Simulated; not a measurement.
# Electroresistance of Ru/BeO/Rh, part 5 of 6

Wanted: the change of resistance of Ru/BeO/Rh with the barrier's polarity. The lower electrode is Ru hcp(0001), the upper one Rh fcc(111); the barrier is BeO wurtzite(0001) (whole bilayers). In the first transport cell, after relaxation, the nearest pair of electrode and barrier is Ru–O at 2.15 Å, along the normal, at the lower face and Rh–Be at 2.47 Å, along the normal, at the upper one. All share a net of side 2.72 Å, which strains the lower electrode by +0.0 %, the upper one by +0.4 % and the barrier by +0.4 %, against typed lattice constants near PBE's. The first steps treat the bulk electrodes alone.

PBE DFT, plane waves, PAW files (the session's first sound run).

So far. Step 6 (Conductance, polarity O face on the lower electrode …): G = 1.2e11 S/m² (1/G = 8.31 Ω µm²). Apart from band edges and resonances, the largest error estimate is 40 %, from the mesh across the current. For edges and narrow resonances that could lie between the energies solved the program puts 156 %, while dropping every other energy moves G by 0.1 %. In the worse lead the potential repeats within 52 meV, which the program flags as too much for a lead, so G carries that doubt.

### Step 8. Transmission over a wide range of energy, polarity Be face on the lower electrode, gap between the electrodes 11.9 Å

This step: PBE DFT, plane waves, PAW files; ballistic transmission by layer matching between semi-infinite leads.

System of this step: Ru/BeO/Rh. The cell holds 27 atoms: 11 Ru, 4 Be, 4 O and 8 Rh. Its edges and angles: a = 2.720 Å, b = 2.720 Å, c = 62.754 Å, α = 90.0°, β = 90.0°, γ = 120.0°. Regions: left electrode, 11 atoms (11 Ru); barrier, 8 atoms (4 Be and 4 O); right electrode, 8 atoms (8 Rh). Vacuum lies along c.

A wide window again for the changed junction, to set beside the first polarity.

Input file input.yaml:

```yaml
crystal:
  lattice:
    - [2.72, 0.0, 0.0]
    - [-1.36, 2.3555890983, 0.0]
    - [0.0, 0.0, 62.7539095149]
  atoms:
    - { symbol: Ru, position: [0.33333333, 0.66666667, 0.1115468352] }
    - { symbol: Ru, position: [0.0, 0.0, 0.1457903003] }
    - { symbol: Ru, position: [0.33333333, 0.66666667, 0.1800337655] }
    - { symbol: Ru, position: [0.0, 0.0, 0.2142772307] }
    - { symbol: Ru, position: [0.33333333, 0.66666667, 0.2485206958] }
    - { symbol: Ru, position: [0.0, 0.0, 0.282764161] }
    - { symbol: Ru, position: [0.33333333, 0.66666667, 0.3170076262] }
    - { symbol: Ru, position: [0.0, 0.0, 0.3512510914] }
    - { symbol: Ru, position: [0.33333333, 0.66666667, 0.3854945565] }
    - { symbol: Ru, position: [0.0, 0.0, 0.4197380217] }
    - { symbol: Ru, position: [0.33333333, 0.66666667, 0.4532872179] }
    - { symbol: Be, position: [0.33333333, 0.66666667, 0.4959236857] }
    - { symbol: O, position: [0.66666667, 0.33333333, 0.5037422116] }
    - { symbol: Be, position: [0.66666667, 0.33333333, 0.5310292984] }
    - { symbol: O, position: [0.33333333, 0.66666667, 0.5388821064] }
    - { symbol: Be, position: [0.33333333, 0.66666667, 0.566108282] }
    - { symbol: O, position: [0.66666667, 0.33333333, 0.5739712684] }
    - { symbol: Be, position: [0.66666667, 0.33333333, 0.6013634027] }
    - { symbol: O, position: [0.33333333, 0.66666667, 0.6085805521] }
    - { symbol: Rh, position: [0.33333333, 0.66666667, 0.6428699107] }
    - { symbol: Rh, position: [0.66666667, 0.33333333, 0.6773330052] }
    - { symbol: Rh, position: [0.0, 0.0, 0.7125196985] }
    - { symbol: Rh, position: [0.33333333, 0.66666667, 0.7477063917] }
    - { symbol: Rh, position: [0.66666667, 0.33333333, 0.782893085] }
    - { symbol: Rh, position: [0.0, 0.0, 0.8180797783] }
    - { symbol: Rh, position: [0.33333333, 0.66666667, 0.8532664716] }
    - { symbol: Rh, position: [0.66666667, 0.33333333, 0.8884531648] }
kpoints:
  mp_grid: { grid: [12, 12, 1] }
scf:
  occupations: { method: fermi_dirac, width: 0.1 }
  max_iter: 150
hamiltonian:
  xc: pbe
output:
  transmission:
    kmesh: [18, 18]
    e_range: [-3, 3]
    de: 0.1
    leads: [[4, 6], [23, 24]]
  dos: { projected: true, e_range: [-6, 5], de: 0.05 }
  write_potential: true
  write_density: true
  volumetric_format: npy
```

The run is started by

```console
> dft run input.yaml --threads 4 --pin off --max-ram 12288MiB --backend cpu --events-out ev --progress --plain --runs-dir out
```

Numbers of over 12 decimals in the logs are rounded to 6 here.

Output:

```text
[...]
Crystal: 27 atoms, lattice volume = 402.077 Å³
Basis set: ecut = 420 eV, 7931 PW (Γ)
Bands: 207, of which v1, the nominal top of the filled ones, is band 172 counted from 1 (171 counted from 0)
Symmetry: 6 space group operations
[...]
k-points: 19 of 144 (time reversal used)
[...]
SCF iter   1: F=—  HF=-118541.870283 eV  |F-HF|=—  |Δ(HF+E_count)|=         —  Δρ=7.91e-2  dr2=5.60e3  ethr=1.77e-3  ⟨swp⟩=6.9  Hψ=15771  notcnv=0  defer=67
[...]
SCF iter  12: F=-118537.508815 eV  HF=-118537.508815 eV  |F-HF|=4.13e-8  |Δ(HF+E_count)|=   2.01e-8  Δρ=1.53e-6  dr2=4.70e-8  ethr=2.91e-11  ⟨swp⟩=11.0  Hψ=11625  notcnv=0
SCF 1 converged in 12 iterations: F = -118537.508815 eV  dr2 = 4.70e-8
[...]
transmission: 237 of 2368 steps passed
transmission: 474 of 2368 steps passed
[...]
transmission: 2368 of 2368 steps passed
[...]
SCF converged after 12 iterations
Free energy (F): -118537.508815 eV
[...]
Internal energy: -118536.763331 eV  (E = F + TS)
E sigma→0 (E₀):  -118537.136073 eV
Entropy (-TS):   -0.745484 eV (-27.611 meV/atom)
Fermi energy:    14.997340 eV
[...]
--- Band table (eV; the first three rows and the last of 19) ---
  k-point 0: bands = [... 168 lower, 14.0053, 14.0199, 14.0199, 14.0392, 14.0392, 14.2203, 14.2203, 14.3410, ... 31 higher]
  k-point 1: bands = [... 168 lower, 13.8397, 13.9252, 13.9448, 13.9608, 14.0087, 14.1263, 14.1342, 14.2566, ... 31 higher]
  k-point 2: bands = [... 168 lower, 13.6004, 13.7833, 13.7854, 13.8282, 13.8389, 13.8550, 14.0317, 14.0566, ... 31 higher]
  k-point 18: bands = [... 168 lower, 15.1400, 15.1859, 15.2589, 15.3287, 15.3366, 15.3527, 15.5950, 15.6600, ... 31 higher]
--- Transmission ---
  basis      : 55 plane waves across, 64 finite elements along
  points     : 37, standing for a mesh of 18 x 18
[...]
channels       : 1.413580e0 a spin
[...]
slowest decay  : 0.0917 /Å at (0.2778, 0.1667)
[...]
channels       : 1.740741e0 a spin
[...]
junction   : crystal 0 to crystal 1, 17.37 to 47.33 Å
    transmission   : 9.596233e-5 a spin
[...]
```

Wall time 1.9 min (4 threads of Intel Xeon Platinum 8488C (Sapphire Rapids), shared host); peak memory 2.9 GiB.

Numbers from this step:

```
free energy                                         : -118537.5088 eV
Fermi energy                                        : 15.00 eV
transmission at the Fermi level (a spin, zone mean) : 9.60e-5
channels of the lower lead                          : 1.414
channels of the upper lead                          : 1.741
potential step in the lower lead                    : 51.4 meV
potential step in the upper lead                    : 13.7 meV
```

One spin. Transmission, zone mean against energy, zero at the Fermi level:

| energy (eV) | transmission, zone mean |
| --- | --- |
| -3.00 | 0.00243 |
| -2.80 | 0.00686 |
| -2.70 | 0.00961 |
| -2.60 | 0.0109 |
| -2.50 | 0.00888 |
| -2.40 | 0.00577 |
| -2.30 | 0.00712 |
| -2.20 | 0.00500 |
| -2.00 | 0.00265 |
| -1.90 | 0.00170 |
| -1.70 | 0.00125 |
| -1.50 | 7.2e-4 |
| -1.40 | 5.9e-4 |
| -1.20 | 3.7e-4 |
| -1.10 | 2.2e-4 |
| -0.90 | 2.2e-4 |
| -0.70 | 2.9e-4 |
| -0.60 | 1.5e-4 |
| -0.40 | 2.5e-4 |
| -0.20 | 8.7e-5 |
| -0.10 | 7.0e-5 |
| 0.00 | 9.6e-5 |
| 0.10 | 1.2e-4 |
| 0.20 | 1.2e-4 |
| 0.40 | 7.1e-5 |
| 0.60 | 3.8e-5 |
| 0.70 | 1.5e-4 |
| 0.90 | 4.6e-5 |
| 1.10 | 3.1e-5 |
| 1.20 | 3.4e-5 |
| 1.40 | 4.6e-5 |
| 1.50 | 4.3e-5 |
| 1.70 | 4.6e-5 |
| 1.90 | 4.0e-5 |
| 2.00 | 5.3e-5 |
| 2.20 | 5.8e-5 |
| 2.40 | 5.3e-5 |
| 2.50 | 5.3e-5 |
| 2.70 | 5.9e-5 |
| 2.80 | 8.9e-5 |
| 3.00 | 8.7e-5 |

One spin. The open channels, zone mean by energy, zero at the Fermi level:

| energy (eV) | lower lead | upper lead |
| --- | --- | --- |
| -3.00 | 1.16 | 1.64 |
| -2.80 | 1.78 | 1.86 |
| -2.70 | 1.85 | 2.08 |
| -2.50 | 1.70 | 2.01 |
| -2.40 | 1.59 | 1.83 |
| -2.20 | 1.73 | 1.57 |
| -2.00 | 1.44 | 1.81 |
| -1.90 | 1.59 | 1.83 |
| -1.70 | 1.69 | 1.73 |
| -1.50 | 1.72 | 1.83 |
| -1.40 | 1.73 | 1.94 |
| -1.20 | 1.51 | 1.88 |
| -1.10 | 1.51 | 1.92 |
| -0.90 | 1.47 | 1.85 |
| -0.70 | 1.60 | 1.67 |
| -0.60 | 1.60 | 1.67 |
| -0.40 | 1.45 | 1.81 |
| -0.20 | 1.38 | 1.69 |
| -0.10 | 1.43 | 1.63 |
| 0.00 | 1.41 | 1.74 |
| 0.10 | 1.41 | 1.94 |
| 0.20 | 1.30 | 1.89 |
| 0.40 | 1.41 | 2.13 |
| 0.60 | 1.45 | 1.54 |
| 0.70 | 1.49 | 1.08 |
| 0.90 | 1.75 | 0.843 |
| 1.10 | 1.83 | 0.602 |
| 1.20 | 1.94 | 0.583 |
| 1.40 | 2.04 | 0.620 |
| 1.50 | 1.69 | 0.620 |
| 1.70 | 1.54 | 0.657 |
| 1.90 | 0.556 | 0.713 |
| 2.00 | 0.574 | 0.694 |
| 2.20 | 0.648 | 0.731 |
| 2.40 | 0.648 | 0.731 |
| 2.50 | 0.630 | 0.75 |
| 2.70 | 0.685 | 0.769 |
| 2.80 | 0.759 | 0.769 |
| 3.00 | 0.759 | 0.787 |

Transmission over k1 and k2. At 0.0000 eV from the Fermi level; zeros and values more than six decades under the largest are shown at that floor.

log10 of the mean of each cell; the least values stand at a floor. Values, 12 rows by 16 columns:
```
-3.8 -3.9 -4.2 -4.7 -8.5 -8.5 -4.6 -4.3 -3.8 -3.8 -4.7 -5.2 -3.6 -3.8 -5.3 -4.6
-4.7 -4.3 -4.9 -5.3 -5.3 -6.4 -6.1 -5.0 -4.7 -4.5 -4.5 -4.9 -4.9 -5.2 -5.1 -4.9
-5.2 -8.5 -5.5 -4.6 -4.5 -4.8 -4.9 -4.7 -4.4 -4.8 -6.5 -5.7 -3.6 -3.8 -5.0 -3.4
-5.0 -8.5 -6.7 -5.1 -4.9 -4.5 -4.1 -4.1 -4.4 -4.9 -5.2 -7.3 -5.9 -5.0 -5.3 -5.2
-4.1 -4.3 -5.6 -4.9 -4.8 -4.1 -3.7 -3.1 -3.2 -3.9 -4.5 -5.0 -5.1 -4.6 -4.5 -4.0
-3.7 -3.9 -4.6 -4.6 -4.6 -4.3 -3.7 -2.8 -2.6 -3.0 -3.9 -4.5 -4.5 -4.8 -4.3 -3.7
-3.8 -3.8 -4.4 -4.8 -4.8 -4.9 -4.2 -3.8 -2.9 -3.0 -3.7 -4.2 -4.8 -4.8 -5.5 -4.2
-4.9 -5.0 -4.9 -4.8 -6.5 -5.5 -4.9 -4.4 -3.9 -3.8 -3.9 -4.3 -5.0 -5.3 -6.9 -4.8
-4.5 -3.8 -5.0 -4.0 -4.0 -6.1 -6.1 -4.6 -4.7 -4.9 -4.9 -5.0 -4.6 -4.8 -5.9 -8.5
-4.5 -3.8 -5.0 -4.0 -4.0 -5.0 -4.5 -5.0 -4.7 -4.8 -5.3 -5.1 -4.7 -4.9 -5.7 -4.5
-4.1 -5.0 -5.1 -4.0 -4.0 -5.4 -4.8 -3.9 -4.0 -4.6 -4.9 -8.5 -8.5 -4.9 -4.3 -4.0
-3.7 -3.9 -5.0 -4.0 -4.0 -5.0 -4.7 -3.7 -3.8 -3.8 -4.7 -5.2 -5.4 -4.7 -4.5 -3.7
```
Columns: k1 (b1) from -0.5 to 0.444; rows upwards: k2 (b2) from -0.5 to 0.444.

Open channels of the lower lead over k1 and k2. At 0.0000 eV from the Fermi level.

Ten even steps from '0' (0.00) to '9' (3.00):
```
999300039993333333
399300003993333333
333333333333333333
300366666630033333
300366666663003333
300366666666300333
330366666666630333
993366669966663399
999366669996666399
999336666996666339
333303666666666303
333300366666666300
333330036666666300
333333003666666300
333333333333333333
333333339930000399
933333339993000399
993333339993333339
```
Columns: k1 (b1) from -0.5 to 0.444; rows upwards: k2 (b2) from -0.5 to 0.444.

Open channels of the upper lead over k1 and k2. At 0.0000 eV from the Fermi level.

Ten even steps from '0' (1.00) to '9' (3.00):
```
595500055950000000
555950059555050050
059555055595000900
005555555555000000
000555555555000050
000055555555000000
555555555555555550
559555555555555955
995555555955555559
555955555555555595
505555555555555555
000000055555555000
005000055555555500
000000055555555550
000900059555055595
505005055595005955
500000005955000559
955000055955000055
```
Columns: k1 (b1) from -0.5 to 0.444; rows upwards: k2 (b2) from -0.5 to 0.444.

Projected DOS an atom over height of the atomic layer and energy from the Fermi level. Layers: Ru Ru Ru Ru Ru Ru Ru Ru Ru Ru Ru Be O Be O Be O Be O Rh Rh Rh Rh Rh Rh Rh Rh; projections on atoms miss part of the total, and the computed bands can run out at the top of the range; a column is the mean of 2 neighbouring layers, the last of those left over.

Ten even steps from '_' (0.00 states/eV) to '@' (2.48 states/eV), each cell a mean:
```
____________________________
____________________________
____________________________
____________________________
____________________________
..........__________________
--========..________________
**########::________........
++========::______--========
++--------::______--########
==--------::______--++++++##
==--------::______--++++++%%
++==++++==--______--****++##
%%********++______--======##
**********==______==******@@
++********::______--%%%%%%##
----------..____..--**++++==
++++++++++::__..--==++++++++
====++====::..--==++++++++++
++======++::::--::++##**##++
==******##..--::..==######..
::++======__--::..::::::::__
```
Columns: height of the atomic layer (Å) from 8.07 to 55.8 (not evenly spaced); rows upwards: energy from the Fermi level (eV) from -6 to 5.

At the Fermi level the transmission is 9.6e-5, as a zone mean for one spin on this coarse mesh. At the Fermi level the layers of this cell's barrier hold from 2.2e-4 to 0.098 states an eV and atom. In the worse lead the potential repeats within 51 meV, which the program flags as too much for a lead, so G carries that doubt.

### Step 9. Conductance, polarity Be face on the lower electrode, gap between the electrodes 11.9 Å

The conductance of the changed junction, on the mesh and energies of the first conductance run.

input.yaml, as its differences from that of step 8:

```diff
@@ -42,9 +42,5 @@
   transmission:
-    kmesh: [18, 18]
-    e_range: [-3, 3]
-    de: 0.1
+    kmesh: [36, 36]
+    e_range: [-0.26, 0.27]
+    de: 0.0375
     leads: [[4, 6], [23, 24]]
-  dos: { projected: true, e_range: [-6, 5], de: 0.05 }
-  write_potential: true
-  write_density: true
-  volumetric_format: npy
```

Output:

```text
[...]
Crystal: 27 atoms, lattice volume = 402.077 Å³
Basis set: ecut = 420 eV, 7931 PW (Γ)
Bands: 207, of which v1, the nominal top of the filled ones, is band 172 counted from 1 (171 counted from 0)
Symmetry: 6 space group operations
[...]
k-points: 19 of 144 (time reversal used)
[...]
SCF iter   1: F=—  HF=-118541.870283 eV  |F-HF|=—  |Δ(HF+E_count)|=         —  Δρ=7.91e-2  dr2=5.60e3  ethr=1.77e-3  ⟨swp⟩=6.9  Hψ=15771  notcnv=0  defer=67
[...]
SCF iter  12: F=-118537.508815 eV  HF=-118537.508815 eV  |F-HF|=4.13e-8  |Δ(HF+E_count)|=   2.01e-8  Δρ=1.53e-6  dr2=4.70e-8  ethr=2.91e-11  ⟨swp⟩=11.0  Hψ=11625  notcnv=0
SCF 1 converged in 12 iterations: F = -118537.508815 eV  dr2 = 4.70e-8
[...]
transmission: 788 of 7874 steps passed
transmission: 1575 of 7874 steps passed
[...]
transmission: 7874 of 7874 steps passed
SCF converged after 12 iterations
Free energy (F): -118537.508815 eV
[...]
Internal energy: -118536.763331 eV  (E = F + TS)
E sigma→0 (E₀):  -118537.136073 eV
Entropy (-TS):   -0.745484 eV (-27.611 meV/atom)
Fermi energy:    14.997340 eV
[...]
--- Band table (eV; the first three rows and the last of 19) ---
  k-point 0: bands = [... 168 lower, 14.0053, 14.0199, 14.0199, 14.0392, 14.0392, 14.2203, 14.2203, 14.3410, ... 31 higher]
  k-point 1: bands = [... 168 lower, 13.8397, 13.9252, 13.9448, 13.9608, 14.0087, 14.1263, 14.1342, 14.2566, ... 31 higher]
  k-point 2: bands = [... 168 lower, 13.6004, 13.7833, 13.7854, 13.8282, 13.8389, 13.8550, 14.0317, 14.0566, ... 31 higher]
  k-point 18: bands = [... 168 lower, 15.1400, 15.1859, 15.2589, 15.3287, 15.3366, 15.3527, 15.5950, 15.6600, ... 31 higher]
--- Transmission ---
  basis      : 55 plane waves across, 62 finite elements along
  points     : 127, standing for a mesh of 36 x 36
[...]
filled         : 7.1 meV over the level at which it is neutral
    channels       : 1.334877e0 a spin
[...]
slowest decay  : 0.0466 /Å at (0.3056, 0.0000)
[...]
filled         : 18.6 meV under the level at which it is neutral
    channels       : 1.759259e0 a spin
[...]
slowest decay  : 0.1051 /Å at (0.4167, 0.1667)
  junction   : crystal 0 to crystal 1, 17.37 to 47.33 Å
    transmission   : 9.533546e-5 a spin
[...]
resistance     : 8.0788e0 Ω µm² beyond half of each lead's own
```

Elapsed: 4.1 min, on 4 threads; peak memory 2.5 GiB.

This step gave:

- transmission at the Fermi level (a spin, zone mean): 9.53e-5
- channels of the lower lead: 1.335
- channels of the upper lead: 1.759
- junction conductance: 1.24e11 S/m²
- error estimates by source, in the log's order: 1.3, 611.6, 20.2, 77.9, 2.5 %
- resistance-area product beyond the leads: 8.079 Ω um²

One spin. Table of transmission, zone mean by energy, zero at the Fermi level:

| energy (eV) | transmission, zone mean |
| --- | --- |
| -0.260 | 9.8e-5 |
| -0.223 | 1.0e-4 |
| -0.185 | 1.6e-4 |
| -0.147 | 1.7e-4 |
| -0.110 | 1.3e-4 |
| -0.072 | 1.0e-4 |
| -0.035 | 1.0e-4 |
| 0.003 | 9.5e-5 |
| 0.040 | 1.4e-4 |
| 0.077 | 9.4e-5 |
| 0.115 | 1.1e-4 |
| 0.152 | 2.5e-4 |
| 0.190 | 1.5e-4 |
| 0.228 | 1.1e-4 |
| 0.265 | 7.7e-5 |

One spin. The open channels, zone mean by energy, zero at the Fermi level:

| energy (eV) | lower lead | upper lead |
| --- | --- | --- |
| -0.260 | 1.43 | 1.71 |
| -0.223 | 1.41 | 1.71 |
| -0.185 | 1.47 | 1.72 |
| -0.147 | 1.47 | 1.73 |
| -0.110 | 1.45 | 1.74 |
| -0.072 | 1.40 | 1.78 |
| -0.035 | 1.35 | 1.75 |
| 0.003 | 1.33 | 1.76 |
| 0.040 | 1.32 | 1.76 |
| 0.077 | 1.31 | 1.78 |
| 0.115 | 1.40 | 1.87 |
| 0.152 | 1.35 | 1.91 |
| 0.190 | 1.36 | 1.90 |
| 0.228 | 1.34 | 1.92 |
| 0.265 | 1.37 | 1.97 |

(Part 5 of 6 ends here.)

[Logs are printed without paths, hosts, clocks, repeated set-up lines and the standing remarks that a program may print on its own settings, such as how far it seeks lower states.]

[Hosts, paths, dates, database ids (printed as entryN), source tags and the programs' standing remarks are cut or masked in the printed files.]
